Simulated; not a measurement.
# TaSe2 (1T sheet): Hubbard U and Hund's J by constrained RPA

Aim: U, U′ and J for the Ta t2g shell of TaSe2 (1T sheet).

Main program and level: unnamed code; non-magnetic PBE, then constrained RPA, plane waves, PAW.

## (1) Starting point

The cell holds 3 atoms: 1 Ta and 2 Se. Its edges and angles: a = 3.530 Å, b = 3.530 Å, c = 29.947 Å, α = 90.0°, β = 90.0°, γ = 120.0°. Vacuum lies along c.

The structure was relaxed with PBE. The structure was generated from a model, not taken from a measurement. At the settings of the band run the largest force is still 0.11 eV/Å. The runs that relaxed it are not among those shown. The program's search for lower electronic states was switched off, so nothing shows that the state found is the lowest. Spin-orbit coupling is left out unless a step names it. The default PAW set here is soft_2. Its files were made with PBE. The Coulomb interaction is cut off across the vacuum.

## (2) PBE bands and orbital weights

This step: DFT, PBE, plane waves, PAW.

The input, input.yaml:

```yaml
crystal:
  lattice:
    - [0.0, 2.49599539, 2.49599539]
    - [2.49599539, -2.49599539, 0.0]
    - [17.28985399, 17.28985399, -17.28985399]
  atoms:
    - { symbol: Ta, position: [0.0, 0.0, 0.3184544851] }
    - { symbol: Se, position: [0.3333333333, 0.6666666667, 0.3729019953] }
    - { symbol: Se, position: [0.6666666667, 0.3333333333, 0.2640069748] }
  periodic: [true, true, false]
kpoints:
  mp_grid: { grid: [12, 12, 1] }
  band_path:
    path:
      - [0.0, 0.0, 0.0]
      - [0.5, 0.0, 0.0]
      - [0.33333333, 0.33333333, 0.0]
      - [0.0, 0.0, 0.0]
    npoints: 10
hamiltonian:
  xc: pbe
scf:
  occupations: { method: gaussian, width: 0.08 }
  n_extra_bands: 19
  max_iter: 150
  lower_state_search: "off"
output:
  eigenvalues: true
  forces: true
  stress: true
  fatbands: true
  write_density: true
  write_potential: true
  elf: true
  volumetric_format: npy
```

Started as:

```sh
dft run input.yaml --threads 4 --pin off --max-ram 14745MiB --backend cpu --events-out ev --progress --plain --runs-dir out
```

Numbers of over 12 decimals in the logs are rounded to 6 here.

The program printed:

```text
scf.n_extra_bands = 19 over 23 filled bands (N_el = 45.0): the run solves 42 bands
Engine: dft, aarch64-unknown-linux-gnu
Pseudopotentials: kind: paw
Pseudopotential: Ta, paw, valence charge 13, recommended cutoff 420 eV (normal), Ta.paw
Pseudopotential: Se, paw, valence charge 16, recommended cutoff 420 eV (normal), Se.paw
Functional definition: PBE
  parameter kappa = 0.804
  parameter beta = 0.066725
  exchange = pbe_x(kappa = kappa, mu = beta*pi^2/3)
  correlation = pbe_c(beta = beta)
Crystal: 3 atoms, lattice volume = 323.147 Å³
Basis set: ecut = 420 eV, 6299 PW (Γ), exchange–correlation on 48×48×432 points (8 copies of the dense FFT grid, shifted against one another)
Bands: 42, of which v1, the nominal top of the filled ones, is band 23 counted from 1 (22 counted from 0)
Symmetry: 12 space group operations
Space group: P-3m1 (ITA 164), of the structure as read, at distance tolerance 6.9e-5 Å
k-points: 19 of 144
Non-local potential: Ta, projectors of the file, l = 0: 3, l = 1: 2, l = 2: 2, l = 3: 1
Non-local potential: Se, projectors of the file, l = 0: 2, l = 1: 2, l = 2: 3, l = 3: 1
PAW form: soft (Blöchl's): semilocal exchange-correlation on the pseudo side does not see the compensation charge
PAW one-centre angular grid: Ta, 590 points (default); XC on 64 Gauss nodes
PAW one-centre angular grid: Se, 590 points (default); XC on 64 Gauss nodes
Initial density: superposition of atomic densities (neutral atoms: chi_scale 0, normalization atom), corrected by the library's trained network
Initial wavefunctions: pseudopotential atomic-orbital guess
Functional: x = pbe(κ = 0.804, μ = 0.219515), c = pbe(β = 0.066725)
SCF iter   1: F=—  HF=-20872.794180 eV  |F-HF|=—  |Δ(HF+E_count)|=         —  Δρ=9.31e-4  dr2=3.45e-3  ethr=1.77e-3  ⟨swp⟩=10.9  Hψ=5302  notcnv=0  defer=140
preconditioner: auto → LDOS  [insulator: Δε(μ)=0.105 eV  Ē_g=12.756 eV  σ=0.080 eV  W_gap=0.60  n_scr=18 (ndim 8)  ℏωp=8.5 eV  f_vac=0.768  D(μ)=1.48/eV (n_scr^D=8)  ε∞_Penn≈1.4  β→1.0]
SCF iter   2: F=—  HF=-20872.790831 eV  |F-HF|=—  |Δ(HF+E_count)|=   3.35e-3  Δρ=2.91e-4  dr2=2.67e-4  ethr=7.67e-6  ⟨swp⟩=4.0  Hψ=1711  notcnv=0  defer=265
SCF iter   3: F=—  HF=-20872.790876 eV  |F-HF|=—  |Δ(HF+E_count)|=   4.53e-5  Δρ=1.06e-4  dr2=1.20e-4  ethr=5.94e-7  ⟨swp⟩=3.4  Hψ=1168  notcnv=0  defer=265
SCF iter   4: F=—  HF=-20872.790857 eV  |F-HF|=—  |Δ(HF+E_count)|=   1.95e-5  Δρ=2.43e-5  dr2=2.00e-6  ethr=2.67e-7  ⟨swp⟩=3.3  Hψ=876  notcnv=0  defer=265
SCF iter   5: F=—  HF=-20872.790939 eV  |F-HF|=—  |Δ(HF+E_count)|=   8.29e-5  Δρ=7.14e-6  dr2=2.41e-7  ethr=4.45e-9  ⟨swp⟩=3.8  Hψ=1250  notcnv=0  defer=265
SCF iter   6: F=-20872.790940 eV  HF=-20872.790940 eV  |F-HF|=2.87e-8  |Δ(HF+E_count)|=   1.29e-7  Δρ=1.89e-6  dr2=2.07e-8  ethr=2.22e-10  ⟨swp⟩=31.3  Hψ=9518  notcnv=0
SCF 1 converged in 6 iterations: F = -20872.790940 eV  dr2 = 2.07e-8
  greatest PAW one-centre occupation: 1.000 electrons in one spin orbital (limit 2), on the Se atom at site 2 (counted from 0), in its partial waves of l = 2
NSCF: frozen V_eff on 31 k-points
WARN: The input density's exchange-correlation potential varies sharply where the density is thin. Do not read a vacuum level from v_tot or v_xc, or from such a field of the output density. On a cell that repeats whose density bears no net charge and no dipole along the vacuum's axis use v_es (v_loc + v_h of the components); under efield.dipole_correction with no amplitude use v_es + v_field, which holds any external [...]
SCF converged after 6 iterations
Free energy (F): -20872.790940 eV
Harris-Foulkes:  -20872.790940 eV  (|F-HF|=2.87e-8)
Internal energy: -20872.786236 eV  (E = F + TS)
E sigma→0 (E₀):  -20872.788588 eV
Entropy (-TS):   -0.004704 eV (-1.568 meV/atom)
Fermi energy:    -4.645311 eV
--- Per-component energies (eV) ---
  E_band       = -1613.155302
  E_kinetic    = 601.769447
  E_local      = -104041.093461  (includes V_loc(G=0)·N_el)
  E_nonlocal   = -1177.526116
  E_hartree    = 51539.316069
  E_xc         = -426.781312
  E_vxc        = -400.230774  (∫ρ·V_xc dr)
  E_paw        = -12218.895043  (= ΣΔE_a)
  E_vpaw       = 325.283311  (= ΣTr[D̂ρ^β])
  E_aug_tail   = -0.001032  (compensation charges beyond the density's cutoff)
  E_ewald      = 44850.425213
  E_smearing   = -0.004704  (= −TS)
  E_closure    = -0.000000  (closes the sum)
  Σ components = -20872.790940   (vs F -20872.790940, Δ=0.00e0)
--- Forces (eV/Å), atoms counted from 1 ---
  atom   1  Ta     0.00000000     0.00000000     0.00000000
  atom   2  Se     0.06401424     0.06401424    -0.06401424
  atom   3  Se    -0.06401424    -0.06401424     0.06401424
  max |Σ_I F_I| component: 1.39e-17 eV/Å
--- 2D stress c σ (N/m, compression-positive) ---
       -0.322236       0.161118      -0.161118
        0.161118      -0.322236      -0.161118
       -0.161118      -0.161118      -0.322236
  P = ½ c Tr σ = -0.4834 N/m
--- Band table (eV; the first three rows and the last of 19) ---
  k-point 0: bands = [... 19 lower, -7.0326, -4.9250, -4.9250, -4.5644, -4.5644, -4.4304, -0.9367 (-0.9371°), -0.7715 (-0.7715°), ... 15 higher]
  k-point 1: bands = [... 19 lower, -6.7539, -5.8669, -5.4337, -4.5647, -4.0535, -3.9862, -1.2612 (-1.2612°), -0.8245 (-0.8245°), ... 15 higher]
  k-point 2: bands = [... 19 lower, -7.2043, -6.4760, -5.9684, -4.7932, -3.5699, -3.5197, -1.7501, -0.8784 (-0.8784°), ... 15 higher]
  k-point 18: bands = [... 19 lower, -7.9905, -7.9905, -7.9485, -3.4995, -3.2109, -3.2109, -0.7901, -0.7901, ... 15 higher]
  ° read free of the cell's end (the report's vacuum.weakly_bound_levels)
```

Wall time 11 s (4 threads of Arm Neoverse V1, shared host); peak memory 0.77 GiB.

In the SCF lines HF is the Harris–Foulkes energy and dr2 the Hartree energy of the density residual, in eV; the loop may stop once dr2 is under the threshold and the program's other checks hold. Hψ counts applications of the Hamiltonian.

Electronic bands along the path, in eV, zero at the Fermi level:

```csv
point,band 19,band 20,band 21,band 22,band 23,band 24,band 25,band 26
Γ,-3.27,-2.39,-0.28,-0.28,0.08,0.08,0.21,3.71
halfway,-3.76,-3.11,-1.94,-1.64,-0.51,1.43,1.47,3.04
M,-3.96,-3.38,-2.65,-1.64,-1.03,1.97,2.44,4.03
halfway,-3.83,-3.54,-3.25,-2.73,0.12,1.85,2.05,3.42
K,-4.84,-3.35,-3.35,-3.30,1.15,1.43,1.43,3.86
halfway,-4.08,-3.00,-2.82,-1.86,0.23,0.79,1.98,3.01
Γ,-3.27,-2.39,-0.28,-0.28,0.08,0.08,0.21,3.71
```

Of the projections kept (Ta 5d, Se 4p), the largest for each band there; the rest of the weight can lie on other orbitals:

```csv
point,band 19,band 20,band 21,band 22,band 23,band 24,band 25,band 26
Γ,Ta 5d 0.57,Se 4p 0.99,Se 4p 0.99,Se 4p 0.99,Ta 5d 0.97,Ta 5d 0.97,Ta 5d 0.69,Se 4p 0.08
M,Se 4p 0.55,Se 4p 0.54,Se 4p 0.95,Se 4p 0.97,Ta 5d 0.75,Ta 5d 1.00,Ta 5d 0.82,Se 4p 0.23
K,Se 4p 0.67,Se 4p 0.68,Se 4p 0.68,Se 4p 0.97,Ta 5d 0.85,Ta 5d 0.69,Ta 5d 0.69,Ta 5d 0.50
Γ,Ta 5d 0.57,Se 4p 0.99,Se 4p 0.99,Se 4p 0.99,Ta 5d 0.97,Ta 5d 0.97,Ta 5d 0.69,Se 4p 0.08
```

ELF in the ca plane at fractional y = 0.000, with atoms of Ta within 0.2 Å of it. It is the smooth field of the valence electrons, not physical close to the nuclei.

Values, 5 rows by 16 columns, each cell a mean:
```
0.00 0.00 0.00 0.00 0.00 0.01 0.09 0.25 0.49 0.52 0.25 0.11 0.01 0.00 0.00 0.00
0.00 0.00 0.00 0.00 0.00 0.10 0.47 0.63 0.32 0.29 0.62 0.50 0.12 0.01 0.00 0.00
0.00 0.00 0.00 0.00 0.01 0.18 0.65 0.71 0.46 0.41 0.70 0.67 0.23 0.01 0.00 0.00
0.00 0.00 0.00 0.00 0.00 0.06 0.34 0.54 0.33 0.32 0.53 0.38 0.08 0.00 0.00 0.00
0.00 0.00 0.00 0.00 0.00 0.00 0.06 0.18 0.49 0.50 0.19 0.07 0.01 0.00 0.00 0.00
```
Columns run along c (16.0 Å, from fractional 0.02 to 0.56 of the cell), rows up along a (3.5 Å). Atoms in or near the plane, at fractional coordinates: Ta at (0.32, 0.00).

Electrostatic potential energy in the ca plane at fractional y = 0.000, with atoms of Ta within 0.2 Å of it. With pseudopotentials it is smooth inside the atoms' cores, unlike the true potential.

Ten even steps from '0' (-38 eV) to '9' (0 eV), each cell a mean:
```
99999999999999999999973000048999999999999999
99999999999999999999985200268999999999999999
99999999999999999998887655788889999999999999
99999999999999999987778888887788999999999999
99999999999999999987678888887678999999999999
99999999999999999998888877888889999999999999
99999999999999999999887422578899999999999999
99999999999999999999984000058999999999999999
99999999999999999999972000037999999999999999
```
Columns run along c (16.0 Å, from fractional 0.02 to 0.56 of the cell; values clipped at the 3rd and 97th percentile), rows up along a (3.5 Å). Atoms in or near the plane, at fractional coordinates: Ta at (0.32, 0.00).

## (3) Constrained RPA: Ta t2g, bands v1 to c2, 6×6×1 mesh, medium accuracy

Constrained RPA screens the interaction with every transition except those inside the target bands, which a later many-body model would treat itself.

This step: constrained RPA on PBE, plane waves, PAW.

input.yaml, the sections that differ from step 2:

```yaml
kpoints:
  mp_grid: { grid: [12, 12, 1] }
output:
  crpa:
    kmesh: [6, 6, 1]
    target_bands: [v1, c2]
    projections: [{ species: Ta, l: d, shell: 5, orbitals: [dxz, dyz, dxy] }]
  local_orbitals:
    kmesh: [12, 12, 1]
    orbitals: [{ species: Ta, l: d, shell: 5, orbitals: [dxz, dyz, dxy] }]
    window: { bands: [v1, c2] }
    seedname: lo
# crystal, hamiltonian, scf: as in step 2
```

The program printed:

```text
[...]
Crystal: 3 atoms, lattice volume = 323.147 Å³
Basis set: ecut = 420 eV, 6299 PW (Γ)
Bands: 42, of which v1, the nominal top of the filled ones, is band 23 counted from 1 (22 counted from 0)
Symmetry: 12 space group operations
[...]
k-points: 19 of 144
[...]
SCF iter   1: F=—  HF=-20872.794254 eV  |F-HF|=—  |Δ(HF+E_count)|=         —  Δρ=9.31e-4  dr2=3.45e-3  ethr=1.77e-3  ⟨swp⟩=10.9  Hψ=5302  notcnv=0  defer=140
[...]
SCF iter   6: F=-20872.790951 eV  HF=-20872.790951 eV  |F-HF|=1.47e-9  |Δ(HF+E_count)|=   6.93e-8  Δρ=1.88e-6  dr2=2.07e-8  ethr=2.22e-10  ⟨swp⟩=20.2  Hψ=6265  notcnv=0
SCF 1 converged in 6 iterations: F = -20872.790951 eV  dr2 = 2.07e-8
[...]
NSCF: frozen V_eff on 22 k-points
[...]
cRPA screening: q 1/36
cRPA screening: q 2/36
cRPA screening: q 8/36 (q-point 3)
cRPA screening: q 14/36 (q-point 4)
cRPA screening: q 17/36 (q-point 8)
cRPA screening: q 23/36 (q-point 9)
cRPA screening: q 35/36 (q-point 15)
SCF converged after 6 iterations
Free energy (F): -20872.790951 eV
[...]
Internal energy: -20872.786246 eV  (E = F + TS)
E sigma→0 (E₀):  -20872.788599 eV
Entropy (-TS):   -0.004704 eV (-1.568 meV/atom)
Fermi energy:    -4.645214 eV
[...]
--- Band table (eV; the first three rows and the last of 19) ---
  k-point 0: bands = [... 19 lower, -7.0325, -4.9249, -4.9249, -4.5643, -4.5643, -4.4303, -0.9351, -0.7714, ... 15 higher]
  k-point 1: bands = [... 19 lower, -6.7538, -5.8668, -5.4336, -4.5646, -4.0534, -3.9861, -1.2609, -0.8244, ... 15 higher]
  k-point 2: bands = [... 19 lower, -7.2042, -6.4759, -5.9683, -4.7931, -3.5698, -3.5196, -1.7498, -0.8783, ... 15 higher]
  k-point 18: bands = [... 19 lower, -7.9904, -7.9904, -7.9484, -3.4994, -3.2108, -3.2108, -0.7900, -0.7900, ... 15 higher]
  the weakly bound empty levels are not read free of the cell's end (no_gap_told)
--- cRPA (band scheme, projected local orbitals): target bands 23..25 (1-based), 3 Wannier function(s), 6×6×1 mesh, 50 bands' worth read of 55 solved, ecut_chi 136.0 eV, v(q+G=0) probe_charge, pair densities all_electron ---
  bands read: the sum over 50 bands ends inside a degenerate multiplet in 2 slots, whose members it reads at an even weight; the widest, k=14: bands 50 to 51 (counted from 1) at 1/2 each
  χ-basis size per q: N_G = 1150..1178
  window electrons = 1.0000, filled by tetrahedron_uncorrected; constrained ε̄⁻¹(q = 0, 0) head = 0.297392; min gauge Gram eig = 0.5042
  Kanamori averages over each shell's own Wannier functions (sites counted from 0, functions from 1):
    Site 0, 5D, 3 of 5 d orbitals (Wannier functions 1, 2, 3; wannier90's mr 2, 3, 5):
      screened: U = 1.6004 eV, U' = 1.1462 eV, J = 0.2068 eV
      screened, to within: U = 2.0e-3 eV, U' = 2.0e-3 eV, J = 3.5e-4 eV
      bare: V = 8.7790 eV, V' = 8.0809 eV, J = 0.3003 eV
  Hermiticity witness max|P − P†| over intra, direct and exchange elements: 1.42e-14 eV (screened), 2.56e-17 eV (bare)
  Reality witness max|Im| over intra, direct and exchange elements: 7.01e-17 eV (screened), 6.36e-17 eV (bare)
```

It took 2.7 min on 4 threads; peak memory 1.9 GiB.

This step gave:

```yaml
u: 1.600 eV
u_prime_inter_orbital: 1.146 eV
j: 0.2068 eV
bare_v: 8.779 eV
bare_j: 0.3003 eV
stated_bound_on_u: 0.001907 eV
u_over_bare_v: 0.1823
electrons_in_the_window: 1.0000
head_of_the_constrained_inverse_dielectric_matrix: 0.2974
least_eigenvalue_of_the_projection_s_overlap: 0.5042
target_functions: 3
bands_in_the_sums: 50
r_m_s_miss_of_the_model_bands: 0.01750 eV
width_of_the_target_bands: 3.476 eV
weight_of_the_projected_orbitals_in_the_window: 0.7453
```

On the Ta t2g shell, screening brings the on-site interaction from 8.8 eV down to U = 1.60 eV.

Kanamori averages over each shell's functions. Crpa shells, by row:

```csv
site,element,shell,orbitals,U (eV),U' (eV),J (eV),bare V (eV),bare V' (eV),bare J (eV),bound on U (eV)
1,Ta,5D,3,1.6,1.146,0.2068,8.779,8.081,0.3003,0.001907
```

Density-density elements U_iijj, eV. U matrix, by row:

```csv
orbital,Ta1 dxz,Ta1 dyz,Ta1 dxy
Ta1 dxz,1.6,1.146,1.146
Ta1 dyz,1.146,1.6,1.146
Ta1 dxy,1.146,1.146,1.6
```

Exchange elements U_ijji, eV. J matrix, by row:

```csv
orbital,Ta1 dxz,Ta1 dyz,Ta1 dxy
Ta1 dxz,-,0.207,0.207
Ta1 dyz,0.207,-,0.207
Ta1 dxy,0.207,0.207,-
```

Projected local orbitals of the target window. Electronic bands along the path, in eV, zero at the Fermi level; # counts the bands kept:

```csv
point,#1,#2,#3
Γ,0.08,0.08,0.21
halfway,-0.51,1.43,1.47
M,-1.03,1.97,2.44
halfway,0.12,1.85,2.05
K,1.15,1.43,1.43
halfway,0.23,0.79,1.98
Γ,0.08,0.08,0.21
```

The same for Kohn-Sham, solved directly:

```csv
point,#1,#2,#3
Γ,0.08,0.08,0.21
M,-1.03,1.97,2.44
K,1.15,1.43,1.43
Γ,0.08,0.08,0.21
```

The first set of electronic bands as a text plot (rows in eV):

```
    2.4 |                 ********
    2.2 |               **        *            *****
    2.1 |                          *         **
    1.9 |             **  ********* *               **
    1.8 |             ****         ***     **
    1.6 |           **                **              ***
    1.5 |         **                    ***
    1.4 |
    1.2 |       **                       ****            **
    1.1 |     **                        *  ****
    0.9 |                                      ***         **
    0.8 |   **                        **     **   *********
    0.6 |                            *         ***         **
    0.5 |                                                    ***
    0.3 | **                        *             **
    0.2 |*                                          *****  ******
    0.1 |*****                     *                     **     *
   -0.1 |     **                  *
   -0.2 |       **
   -0.4 |                       **
   -0.5 |         **
   -0.7 |           **         *
   -0.8 |             **
   -1.0 |               *******
         Γ                   M           K                      Γ
```

Onsite levels, by row:

```csv
orbital,level less Fermi level (eV)
Ta1 dxz,1.048
Ta1 dyz,1.048
Ta1 dxy,1.048
```

Largest distinct elements between sites. Hoppings, by row:

```csv
from,to,cell,distance (Å),t (eV)
Ta1 dxy,Ta1 dxy,0 1 0,3.53,-0.5989
Ta1 dyz,Ta1 dyz,0 -1 0,3.53,0.1463
Ta1 dyz,Ta1 dyz,2 0 0,7.06,-0.0564
Ta1 dxz,Ta1 dyz,-2 -1 0,6.114,-0.054
Ta1 dxz,Ta1 dxz,-3 -3 0,10.59,-0.0523
Ta1 dyz,Ta1 dxz,0 -1 0,3.53,0.0511
Ta1 dxz,Ta1 dxy,1 -2 0,9.339,-0.0327
Ta1 dxy,Ta1 dxz,0 1 0,3.53,0.0288
Ta1 dxz,Ta1 dxz,4 4 0,14.12,-0.026
Ta1 dxz,Ta1 dxz,-5 -5 0,17.65,-0.0171
Ta1 dxy,Ta1 dxz,-2 0 0,7.06,0.0166
Ta1 dxy,Ta1 dxy,-2 -1 0,6.114,0.0147
```

(Continued in part 2 of 2.)

[Paths, hosts, dates, memory and timing lines, banners, echoed tables and standing remarks are left out of the program output.]

[Logs are printed without paths, hosts, clocks, repeated set-up lines and the standing remarks that a program may print on its own settings, such as how far it seeks lower states.]

[Runs of the session that timed out or met a known fault of the program may be left out.]

[Hosts, paths, dates, database ids (printed as entryN), source tags and the programs' standing remarks are cut or masked in the printed files.]
